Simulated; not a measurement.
# Quasiparticle gap of CF/CF (chair multilayer)

Wanted: the fundamental gap of CF/CF (chair multilayer) with a many-body correction, and what it costs.

Method: PBEsol, then G0W0 on it, plane waves, PAW.

### 1. Set-up

The cell holds 8 atoms: 4 C and 4 F. Cell: a = 2.610 Å, b = 2.610 Å, c = 45.600 Å, α = 90.0°, β = 90.0°, γ = 120.0°. Regions: layer 1 (CF), 4 atoms (2 C and 2 F); layer 2 (CF), 4 atoms (2 C and 2 F). Vacuum lies along c.

As a file:

```cif
data_structure
_symmetry_space_group_name_H-M 'P 1'
_symmetry_Int_Tables_number 1
_cell_length_a 2.6100
_cell_length_b 2.6100
_cell_length_c 45.6000
_cell_angle_alpha 90.000
_cell_angle_beta 90.000
_cell_angle_gamma 120.000
_cell_volume 269.01
loop_
_atom_site_label
_atom_site_type_symbol
_atom_site_fract_x
_atom_site_fract_y
_atom_site_fract_z
_atom_site_occupancy
C1 C 0.33333 0.66667 0.44013 1
C2 C 0.66667 0.33333 0.42917 1
F3 F 0.33333 0.66667 0.47039 1
F4 F 0.66667 0.33333 0.39890 1
C5 C 0.33333 0.66667 0.57083 1
C6 C 0.66667 0.33333 0.55987 1
F7 F 0.33333 0.66667 0.60110 1
F8 F 0.66667 0.33333 0.52961 1
```

The start is a generated structure, not a measured one. The Coulomb interaction is cut off across the vacuum.

### 2. Relaxation

Gaps follow bond lengths, so the structure is brought to rest first.

This step: DFT, PBEsol-D3(BJ), plane waves, PAW; PAW set soft_1.

input.yaml

```yaml
crystal:
  lattice:
    - [2.61, 0.0, 0.0]
    - [-1.305, 2.2603263039, 0.0]
    - [0.0, 0.0, 45.6]
  atoms:
    - { symbol: C, position: [0.3333333333, 0.6666666667, 0.4401315789] }
    - { symbol: C, position: [0.6666666667, 0.3333333333, 0.4291666667] }
    - { symbol: F, position: [0.3333333333, 0.6666666667, 0.4703947368] }
    - { symbol: F, position: [0.6666666667, 0.3333333333, 0.3989035087] }
    - { symbol: C, position: [0.3333333333, 0.6666666667, 0.5708333333] }
    - { symbol: C, position: [0.6666666667, 0.3333333333, 0.5598684211] }
    - { symbol: F, position: [0.3333333333, 0.6666666667, 0.6010964913] }
    - { symbol: F, position: [0.6666666667, 0.3333333333, 0.5296052632] }
  periodic: [true, true, false]
kpoints:
  mp_grid: { grid: [9, 9, 1] }
hamiltonian:
  xc: pbesol
  dispersion: d3bj
  pseudopotentials: { kind: paw, paw: { folder: soft_1 }, xc_functional: pbe }
scf:
  occupations: { method: fermi_dirac, width: 0.02 }
relax:
  f_tol: 0.01
  max_steps: 100
  cell: {}
output:
  write_density: true
  write_potential: true
  elf: true
  volumetric_format: npy
```

Command:

```sh
dft run input.yaml --threads 8 --pin off --max-ram 17510MiB --backend cpu --events-out ev --progress --plain --runs-dir out
```

Numbers of over 12 decimals in the logs are rounded to 6 here.

The program printed:

```text
Engine: dft, aarch64-unknown-linux-gnu
Pseudopotentials: kind: paw
Pseudopotential: C, paw, valence charge 4, recommended cutoff 420 eV (normal), soft_1/C.paw
Pseudopotential: F, paw, valence charge 7, recommended cutoff 420 eV (normal), soft_1/F.paw
Functional definition: PBEsol
  exchange = pbesol_x
  correlation = pbesol_c
Crystal: 8 atoms, lattice volume = 269.015 Å³
Basis set: ecut = 420 eV, 5391 PW (Γ), exchange–correlation on 36×36×640 points (8 copies of the dense FFT grid, shifted against one another)
Bands: 30, of which v1, the nominal top of the filled ones, is band 22 counted from 1 (21 counted from 0)
Symmetry: 12 space group operations
Space group: P-3m1 (ITA 164), of the structure as read, at distance tolerance 6.5e-5 Å
k-points: 12 of 81
Non-local potential: C, projectors of the file, l = 0: 2, l = 1: 2, l = 2: 1
Non-local potential: F, projectors of the file, l = 0: 2, l = 1: 2, l = 2: 1
PAW form: soft (Blöchl's): semilocal exchange-correlation on the pseudo side does not see the compensation charge
PAW frozen core: C, regenerated for the run's functional, and the local potential with it (the file was generated under x = pbe(κ = 0.804, μ = 0.219515), c = pbe(β = 0.066725))
PAW frozen core: F, regenerated for the run's functional, and the local potential with it (the file was generated under x = pbe(κ = 0.804, μ = 0.219515), c = pbe(β = 0.066725))
PAW one-centre angular grid: C, 110 points (default); XC on 64 Gauss nodes
PAW one-centre angular grid: F, 110 points (default); XC on 64 Gauss nodes
Initial density: superposition of atomic densities (neutral atoms: chi_scale 0, normalization atom)
Initial wavefunctions: pseudopotential atomic-orbital guess
Functional: x = pbesol(κ = 0.804, μ = 0.123457), c = pbesol(β = 0.046)
SCF iter   1: F=—  HF=-4186.275514 eV  |F-HF|=—  |Δ(HF+E_count)|=         —  Δρ=6.16e-2  dr2=4.44e0  ethr=3.10e-3  ⟨swp⟩=11.7  Hψ=2522  notcnv=0
preconditioner: auto → Resta (q_TF=auto, 2.018 Å⁻¹)  ε∞=1.7  [insulator: Δε(μ)=3.477 eV  Ē_g=18.574 eV  σ=0.020 eV  W_gap=1.00  n_scr=28 (ndim 8)  ℏωp=15.0 eV  f_vac=0.738  D(μ)=0.00/eV (n_scr^D=0)  ε∞_Penn≈1.7  vacuum switching on, ρ_ref=2.5e-2 e/Å³]
SCF iter   2: F=—  HF=-4185.092219 eV  |F-HF|=—  |Δ(HF+E_count)|=    1.18e0  Δρ=2.92e-2  dr2=8.15e-1  ethr=3.10e-3  ⟨swp⟩=2.7  Hψ=791  notcnv=0  defer=38
SCF iter   3: F=—  HF=-4184.924372 eV  |F-HF|=—  |Δ(HF+E_count)|=   1.68e-1  Δρ=1.17e-2  dr2=2.22e-1  ethr=1.85e-3  ⟨swp⟩=3.8  Hψ=835  notcnv=0  defer=40
SCF iter   4: F=—  HF=-4184.878131 eV  |F-HF|=—  |Δ(HF+E_count)|=   4.62e-2  Δρ=1.46e-3  dr2=2.25e-3  ethr=5.05e-4  ⟨swp⟩=3.3  Hψ=791  notcnv=0  defer=40
SCF iter   5: F=—  HF=-4184.878211 eV  |F-HF|=—  |Δ(HF+E_count)|=   8.07e-5  Δρ=3.05e-4  dr2=1.94e-4  ethr=5.12e-6  ⟨swp⟩=3.6  Hψ=974  notcnv=0  defer=40
SCF iter   6: F=—  HF=-4184.878214 eV  |F-HF|=—  |Δ(HF+E_count)|=   2.93e-6  Δρ=1.95e-4  dr2=1.23e-4  ethr=4.40e-7  ⟨swp⟩=3.2  Hψ=718  notcnv=0  defer=40
SCF iter   7: F=—  HF=-4184.878196 eV  |F-HF|=—  |Δ(HF+E_count)|=   1.82e-5  Δρ=5.45e-5  dr2=7.32e-6  ethr=2.79e-7  ⟨swp⟩=2.7  Hψ=477  notcnv=0  defer=40
SCF iter   8: F=—  HF=-4184.878273 eV  |F-HF|=—  |Δ(HF+E_count)|=   7.68e-5  Δρ=1.46e-5  dr2=3.45e-7  ethr=1.66e-8  ⟨swp⟩=3.1  Hψ=727  notcnv=0  defer=40
SCF iter   9: F=-4184.878273 eV  HF=-4184.878273 eV  |F-HF|=4.91e-9  |Δ(HF+E_count)|=   3.44e-8  Δρ=5.94e-6  dr2=3.51e-8  ethr=2.27e-10  ⟨swp⟩=13.4  Hψ=3269  notcnv=0
SCF 1 converged in 9 iterations: F = -4184.878273 eV  dr2 = 3.51e-8
  greatest PAW one-centre occupation: 0.933 electrons in one spin orbital (limit 2), on the F atom at site 7 (counted from 0), in its partial waves of l = 0
relax step   1: F+E_penalty+E_count = -4184.87827283 eV  Δ(F+E_penalty+E_count) = +0.000e0 eV  max|allowed force component| = 7.384e-1 eV/Å  Δτ_max = 0.0000 Å  P = -6.776 N/m  Ω = 269.015 Å³  fix = [c, alpha, beta]  reactions: c -0.000 N/m  (9 SCF iters, dr2 threshold 1.00e-7 eV, accepted)
[... from here on, the SCF cycles and remarks between the steps are left out ...]
relax step   2: F+E_penalty+E_count = -4184.93335184 eV  Δ(F+E_penalty+E_count) = -5.508e-2 eV  max|allowed force component| = 2.570e-1 eV/Å  Δτ_max = 0.0316 Å  P = -3.026 N/m  Ω = 265.444 Å³  energy of the carried Pulay correction = +4.512e-3 eV  fix = [c, alpha, beta]  reactions: c -0.000 N/m  (6 SCF iters, dr2 threshold 8.00e-7 eV, accepted)
relax step   3: F+E_penalty+E_count = -4184.94660455 eV  Δ(F+E_penalty+E_count) = -1.325e-2 eV  max|allowed force component| = 1.806e-2 eV/Å  Δτ_max = 0.0246 Å  P = +0.576 N/m  Ω = 262.096 Å³  energy of the carried Pulay correction = +8.798e-3 eV  fix = [c, alpha, beta]  reactions: c +0.000 N/m  (7 SCF iters, dr2 threshold 8.00e-7 eV, accepted)
relax step   4: F+E_penalty+E_count = -4184.94613914 eV  Δ(F+E_penalty+E_count) = +4.654e-4 eV  max|allowed force component| = 1.322e-2 eV/Å  Δτ_max = 0.0055 Å  P = -0.015 N/m  Ω = 262.664 Å³  energy of the carried Pulay correction = +8.067e-3 eV  fix = [c, alpha, beta]  reactions: c -0.000 N/m  (6 SCF iters, dr2 threshold 2.25e-7 eV, accepted)
relax step   5: F+E_penalty+E_count = -4184.94618254 eV  Δ(F+E_penalty+E_count) = -4.339e-5 eV  max|allowed force component| = 3.649e-3 eV/Å  Δτ_max = 0.0024 Å  P = -0.001 N/m  Ω = 262.644 Å³  energy of the carried Pulay correction = +8.093e-3 eV  fix = [c, alpha, beta]  reactions: c -0.000 N/m  (6 SCF iters, dr2 threshold 1.09e-8 eV, accepted)
relax step   6: F+E_penalty+E_count = -4184.93952176 eV  Δ(F+E_penalty+E_count) = +6.661e-3 eV  max|allowed force component| = 3.312e-3 eV/Å  Δτ_max = 0.0000 Å  P = -0.307 N/m  Ω = 262.644 Å³  fix = [c, alpha, beta]  reactions: c -0.000 N/m  stress off target by 3.07e-1 N/m on what of the cell is left free  SCF on the basis re-selected at this cell (its energy is not comparable with the rows above)  (7 SCF iters)
relax step   7: F+E_penalty+E_count = -4184.93995431 eV  Δ(F+E_penalty+E_count) = -4.325e-4 eV  max|allowed force component| = 1.169e-2 eV/Å  Δτ_max = 0.0047 Å  P = +0.012 N/m  Ω = 262.348 Å³  energy of the carried Pulay correction = +3.708e-4 eV  fix = [c, alpha, beta]  reactions: c +0.000 N/m  (6 SCF iters, dr2 threshold 6.36e-8 eV, accepted)
relax step   8: F+E_penalty+E_count = -4184.93994646 eV  Δ(F+E_penalty+E_count) = +7.846e-6 eV  max|allowed force component| = 1.035e-4 eV/Å  Δτ_max = 0.0008 Å  P = +0.000 N/m  Ω = 262.357 Å³  energy of the carried Pulay correction = +3.591e-4 eV  fix = [c, alpha, beta]  reactions: c +0.000 N/m  (6 SCF iters, dr2 threshold 8.54e-9 eV, accepted)
relax step   9: F+E_penalty+E_count = -4184.93963094 eV  Δ(F+E_penalty+E_count) = +3.155e-4 eV  max|allowed force component| = 1.306e-4 eV/Å  Δτ_max = 0.0000 Å  P = -0.006 N/m  Ω = 262.357 Å³  fix = [c, alpha, beta]  reactions: c -0.000 N/m  stress off target by 5.80e-3 N/m on what of the cell is left free  SCF on the basis re-selected at this cell (its energy is not comparable with the rows above)  (6 SCF iters)
basis re-selected at this cell: Δ(F+E_penalty+E_count) = +3.155e-4 eV, ΔP = -0.006 N/m vs the last step (what re-selecting the basis moved, of the pressure what is left beyond the Pulay correction that the steps carried, after the strain that the cell walked since its last selection, with what the two solves' SCF thresholds leave and, on support functions, any second-order correction that the steps lacked; it is no m [...]
WARN: The output density's exchange-correlation potential varies sharply where the density is thin. Do not read a vacuum level from v_tot or v_xc, or from such a field of the output density. On a cell that repeats whose density bears no net charge and no dipole along the vacuum's axis use v_es (v_loc + v_h of the components); under efield.dipole_correction with no amplitude use v_es + v_field, which holds any externa [...]
SCF converged after 6 iterations
Free energy (F): -4184.939631 eV
Harris-Foulkes:  -4184.939631 eV  (|F-HF|=1.32e-10)
Internal energy: -4184.939631 eV  (E = F + TS)
E sigma→0 (E₀):  -4184.939631 eV
Fermi energy:    -6.080664 eV
--- Per-component energies (eV) ---
  E_band       = -766.015489
  E_kinetic    = 1138.645305
  E_local      = -236652.331209  (includes V_loc(G=0)·N_el)
  E_nonlocal   = 441.848328
  E_hartree    = 117622.548595
  E_xc         = -487.863594
  E_vxc        = -619.635251  (∫ρ·V_xc dr)
  E_paw        = -1174.958495  (= ΣΔE_a)
  E_vpaw       = -319.642688  (= ΣTr[D̂ρ^β])
  E_aug_tail   = 0.002759  (compensation charges beyond the density's cutoff)
  E_ewald      = 114927.301165
  E_disp       = -0.386658  (pairwise vdW)
  E_core_change = 0.254173  (= ΣΔE_core)
  E_smearing   = -0.000000  (= −TS)
  E_closure    = 0.000000  (closes the sum)
  Σ components = -4184.939631   (vs F -4184.939631, Δ=0.00e0)
--- Forces (eV/Å), atoms counted from 1 ---
  atom   1  C      0.00000000     0.00000000    -0.00001346
  atom   2  C     -0.00000000    -0.00000000    -0.00006098
  atom   3  F      0.00000000    -0.00000000    -0.00001484
  atom   4  F      0.00000000     0.00000000     0.00013059
  atom   5  C     -0.00000000     0.00000000     0.00006098
  atom   6  C      0.00000000    -0.00000000     0.00001346
  atom   7  F      0.00000000    -0.00000000    -0.00013059
  atom   8  F      0.00000000     0.00000000     0.00001484
  max |Σ_I F_I| component: 6.48e-17 eV/Å
--- 2D stress c σ (N/m, compression-positive) ---
       -0.005800       0.000000      -0.000000
        0.000000      -0.005800       0.000000
       -0.000000       0.000000      -0.000000
  P = ½ c Tr σ = -0.0058 N/m
--- Band table (eV; the first three rows and the last of 12) ---
  k-point 0: bands = [... 18 lower, -7.5770, -7.5770, -7.5698, -7.5698, -4.6160, -4.3302, -0.1663, -0.1572, ... 4 higher]
  k-point 1: bands = [... 18 lower, -8.3587, -8.3507, -7.8681, -7.8577, -4.0003, -3.7218, -0.0820 (-0.0820°), -0.0502 (-0.0502°), ... 4 higher]
  k-point 2: bands = [... 18 lower, -9.7958, -9.7682, -8.4016, -8.3840, -3.0787, -2.8948, 0.1527 (0.1528°), 0.2960 (0.2961°), ... 4 higher]
  k-point 11: bands = [... 18 lower, -11.3440, -11.3440, -10.7654, -10.6859, 1.3839, 1.3839, 1.4447, 1.4447, ... 4 higher]
  ° read free of the cell's end (the report's vacuum.weakly_bound_levels)
--- Relaxed structure (7 steps of the walk, 7 accepted, 2 SCFs on fresh bases) ---
  F+E_penalty+E_count = -4184.93963094 eV   max|allowed force component| = 1.306e-4 eV/Å   (the final SCF, on the basis selected at the relaxed cell)
  cell:  # Å, volume = 262.3574 Å³
    - [2.577502, 0.0, 0]
    - [-1.288751, 2.232182, 0]
    - [0, 0, 45.6]
  atoms:
    - { symbol: C, position: [0.333333, 0.666667, 0.441101] }
    - { symbol: C, position: [0.666667, 0.333333, 0.430284] }
    - { symbol: F, position: [0.333333, 0.666667, 0.470996] }
    - { symbol: F, position: [0.666667, 0.333333, 0.400383] }
    - { symbol: C, position: [0.333333, 0.666667, 0.569716] }
    - { symbol: C, position: [0.666667, 0.333333, 0.558899] }
    - { symbol: F, position: [0.333333, 0.666667, 0.599617] }
    - { symbol: F, position: [0.666667, 0.333333, 0.529004] }
```

Wall time 9.7 s (8 threads of Arm Neoverse V1, shared host); peak memory 0.78 GiB.

Step by step:

```tsv
step	energy less that of the first step (eV)	largest force component (eV/Å)	volume (Å³)
1	0.0000	0.7384	269.01
2	-0.0551	0.2570	265.44
3	-0.0683	0.0181	262.10
4	-0.0679	0.0132	262.66
5	-0.0679	0.0036	262.64
6*	-0.0612	0.0033	262.64
7	-0.0617	0.0117	262.35
8	-0.0617	0.0001	262.36
9*	-0.0614	0.0001	262.36
```

Relaxation steps marked * repeat the geometry before them on a plane-wave basis chosen anew for their cell, so energy and pressure can jump there.

The run keeps the 12 symmetry operations that it works with, so distortions that break them were not tested.

```tsv
cell as run	before	after	change
a (Å)	2.610	2.578	-1.2 %
b (Å)	2.610	2.578	-1.2 %
```

The atoms that moved most (Å, along periodic axes as changes of fractional coordinates times the final cell, across vacuum about the mean position):

```tsv
atom	dx	dy	dz	length
F7	0.000	0.000	-0.067	0.067
F4	0.000	0.000	0.067	0.067
C2	0.000	0.000	0.051	0.051
C5	0.000	0.000	-0.051	0.051
C6	0.000	0.000	-0.044	0.044
C1	0.000	0.000	0.044	0.044
F3	0.000	0.000	0.027	0.027
F8	0.000	0.000	-0.027	0.027
```

### 3. Bands along the symmetry lines

The cheap functional maps the bands first; the places of the edges decide which points the dearer methods must see.

This step: DFT, PBEsol, plane waves, PAW; PAW set soft_1.

The cell differs from the one that the last finished run ended in (c 45.600 → 41.400 Å).

input.yaml

```yaml
crystal:
  lattice:
    - [2.5775015896, 0.0, 0.0]
    - [-1.2887507948, 2.2321818549, 0.0]
    - [0.0, 0.0, 41.4]
  atoms:
    - { symbol: C, position: [0.3333333333, 0.6666666667, 0.4351257723] }
    - { symbol: C, position: [0.6666666667, 0.3333333333, 0.4232115831] }
    - { symbol: F, position: [0.3333333333, 0.6666666667, 0.4680534091] }
    - { symbol: F, position: [0.6666666667, 0.3333333333, 0.3902764322] }
    - { symbol: C, position: [0.3333333333, 0.6666666667, 0.5767884169] }
    - { symbol: C, position: [0.6666666667, 0.3333333333, 0.5648742277] }
    - { symbol: F, position: [0.3333333333, 0.6666666667, 0.6097235678] }
    - { symbol: F, position: [0.6666666667, 0.3333333333, 0.5319465909] }
  periodic: [true, true, false]
kpoints:
  mp_grid: { grid: [9, 9, 1] }
  band_path:
    path:
      - [0, 0, 0]
      - [0.5, 0, 0]
      - [0.3333333333333, 0.3333333333333, 0]
      - [0, 0, 0]
    npoints: 10
hamiltonian:
  xc: pbesol
  pseudopotentials: { kind: paw, paw: { folder: soft_1 }, xc_functional: pbe }
scf:
  occupations: { method: fermi_dirac, width: 0.02 }
  n_extra_bands: 6
output:
  eigenvalues: true
  forces: true
  stress: true
  write_density: true
  write_potential: true
  elf: true
  volumetric_format: npy
```

The program printed:

```text
[...]
Crystal: 8 atoms, lattice volume = 238.193 Å³
Basis set: ecut = 420 eV, 4765 PW (Γ), exchange–correlation on 36×36×576 points (8 copies of the dense FFT grid, shifted against one another)
Bands: 28, of which v1, the nominal top of the filled ones, is band 22 counted from 1 (21 counted from 0)
Symmetry: 12 space group operations
[...]
k-points: 12 of 81
[...]
SCF iter   1: F=—  HF=-4186.014448 eV  |F-HF|=—  |Δ(HF+E_count)|=         —  Δρ=6.63e-2  dr2=4.53e0  ethr=3.10e-3  ⟨swp⟩=11.5  Hψ=2433  notcnv=0
[...]
SCF iter   9: F=-4184.552895 eV  HF=-4184.552895 eV  |F-HF|=5.08e-9  |Δ(HF+E_count)|=   2.32e-7  Δρ=4.88e-6  dr2=3.92e-8  ethr=2.27e-10  ⟨swp⟩=25.9  Hψ=3932  notcnv=0
SCF 1 converged in 9 iterations: F = -4184.552895 eV  dr2 = 3.92e-8
[...]
NSCF: frozen V_eff on 31 k-points
[...]
SCF converged after 9 iterations
Free energy (F): -4184.552895 eV
[...]
Internal energy: -4184.552895 eV  (E = F + TS)
E sigma→0 (E₀):  -4184.552895 eV
Fermi energy:    -6.080765 eV
[...]
--- Forces (eV/Å), atoms counted from 1 ---
  atom   1  C      0.00000000    -0.00000000    -0.00954539
  atom   2  C     -0.00000000     0.00000000    -0.01072344
  atom   3  F      0.00000000     0.00000000    -0.00384164
  atom   4  F     -0.00000000    -0.00000000    -0.01134522
  atom   5  C      0.00000000    -0.00000000     0.01072344
  atom   6  C     -0.00000000     0.00000000     0.00954539
  atom   7  F     -0.00000000     0.00000000     0.01134522
  atom   8  F      0.00000000    -0.00000000     0.00384164
  max |Σ_I F_I| component: 1.16e-17 eV/Å
--- 2D stress c σ (N/m, compression-positive) ---
        1.091222       0.000000       0.000000
        0.000000       1.091222       0.000000
        0.000000       0.000000       0.000000
  P = ½ c Tr σ = 1.0912 N/m
--- Band table (eV; the first three rows and the last of 12) ---
  k-point 0: bands = [... 18 lower, -7.5771, -7.5771, -7.5699, -7.5699, -4.6161, -4.3303, -0.1577, -0.1481, ... 2 higher]
  k-point 1: bands = [... 18 lower, -8.3588, -8.3508, -7.8683, -7.8578, -4.0005, -3.7220, -0.0819 (-0.0822°), -0.0500 (-0.0504°), ... 2 higher]
  k-point 2: bands = [... 18 lower, -9.7959, -9.7683, -8.4018, -8.3842, -3.0789, -2.8949, 0.1526 (0.1526°), 0.2959 (0.2959°), ... 2 higher]
  k-point 11: bands = [... 18 lower, -11.3442, -11.3442, -10.7655, -10.6860, 1.3836, 1.3836, 1.4446, 1.4446, ... 2 higher]
  ° read free of the cell's end (the report's vacuum.weakly_bound_levels)
```

Elapsed: 2.1 s, on 8 threads; peak memory 0.71 GiB.

In the SCF lines HF is the Harris–Foulkes energy and dr2 the Hartree energy of the density residual, in eV; the loop may stop once dr2 is under the threshold and the program's other checks hold. Hψ counts applications of the Hamiltonian.

Numbers from this step:

- filled bands: 22
- gap: 2.954 eV
- valence top at: Γ
- conduction bottom at: Γ
- least direct gap: 2.954 eV
- cell height: 41.40 Å
- thickness between outer atoms: 9.085 Å
- ionisation potential (top face): 7.569 eV
- electron affinity (top face): 4.616 eV

The gap is direct, at Γ.

The electronic bands at the labelled points (eV, zero at the top of the highest nominally filled band):

```tsv
point	band 19	band 20	band 21	band 22	band 23	band 24	band 25	band 26
Γ	-0.01	-0.01	0.00	0.00	2.95	3.24	7.41	7.42
halfway	-2.58	-2.54	-0.95	-0.94	4.67	4.82	7.82	7.99
M	-3.73	-3.70	-1.51	-1.48	5.33	5.36	8.80	8.88
halfway	-3.89	-3.82	-2.31	-2.27	7.31	7.35	9.05	9.23
K	-3.77	-3.77	-3.20	-3.12	8.95	8.95	9.01	9.01
halfway	-2.60	-2.57	-1.61	-1.58	5.52	5.69	8.84	8.90
Γ	-0.01	-0.01	0.00	0.00	2.95	3.24	7.42	7.42
```

ELF in the ca plane at fractional y = 0.333, with atoms of C and F within 0.2 Å of it. It is the smooth field of the valence electrons, not physical close to the nuclei.

Values, 5 rows by 16 columns, each cell a mean:
```
0.00 0.00 0.00 0.00 0.00 0.01 0.39 0.76 0.52 0.50 0.14 0.06 0.45 0.72 0.55 0.41
0.00 0.00 0.00 0.00 0.00 0.01 0.46 0.66 0.38 0.32 0.02 0.01 0.52 0.65 0.31 0.29
0.00 0.00 0.00 0.00 0.00 0.01 0.38 0.75 0.52 0.51 0.18 0.08 0.43 0.70 0.56 0.42
0.00 0.00 0.00 0.00 0.00 0.00 0.08 0.24 0.35 0.49 0.55 0.29 0.10 0.22 0.43 0.42
0.00 0.00 0.00 0.00 0.00 0.00 0.09 0.26 0.35 0.49 0.55 0.29 0.11 0.24 0.44 0.42
```
Columns run along c (16.0 Å, from fractional 0.21 to 0.60 of the cell), rows up along a (2.6 Å). Atoms in or near the plane, at fractional coordinates: C at (0.42, 0.67), F at (0.39, 0.67), C at (0.56, 0.67), F at (0.53, 0.67).

Electrostatic potential energy in the ca plane at fractional y = 0.333, with atoms of C and F within 0.2 Å of it. With pseudopotentials it is smooth inside the atoms' cores, unlike the true potential.

Values in eV, 5 rows by 16 columns, each cell a mean:
```
  0   0   0   0   0   0  -3 -30 -30 -18  -3   0  -6 -29 -33 -13
  0   0   0   0   0   0  -8 -51 -48 -28  -3   0 -14 -50 -51 -21
  0   0   0   0   0   0  -3 -27 -29 -17  -3   0  -5 -27 -31 -13
  0   0   0   0   0   0   0  -3  -9 -13  -7  -1   0  -3 -10 -12
  0   0   0   0   0   0   0  -3  -9 -13  -6  -1   0  -3 -10 -12
```
Columns run along c (16.0 Å, from fractional 0.21 to 0.60 of the cell; values clipped at the 3rd and 97th percentile), rows up along a (2.6 Å). Atoms in or near the plane, at fractional coordinates: C at (0.42, 0.67), F at (0.39, 0.67), C at (0.56, 0.67), F at (0.53, 0.67).

[end of part 1 of 2]

[Paths, hosts, dates, memory and timing lines, banners, echoed tables and standing remarks are left out of the program output.]

[Logs are printed without paths, hosts, clocks, repeated set-up lines and the standing remarks that a program may print on its own settings, such as how far it seeks lower states.]

[Runs of the session that timed out or met a known fault of the program may be left out.]

[Cells called generated may have been cut or substituted from an entry of the Crystallography Open Database or the Materials Project.]

[Hosts, paths, dates, database ids (printed as entryN), source tags and the programs' standing remarks are cut or masked in the printed files.]
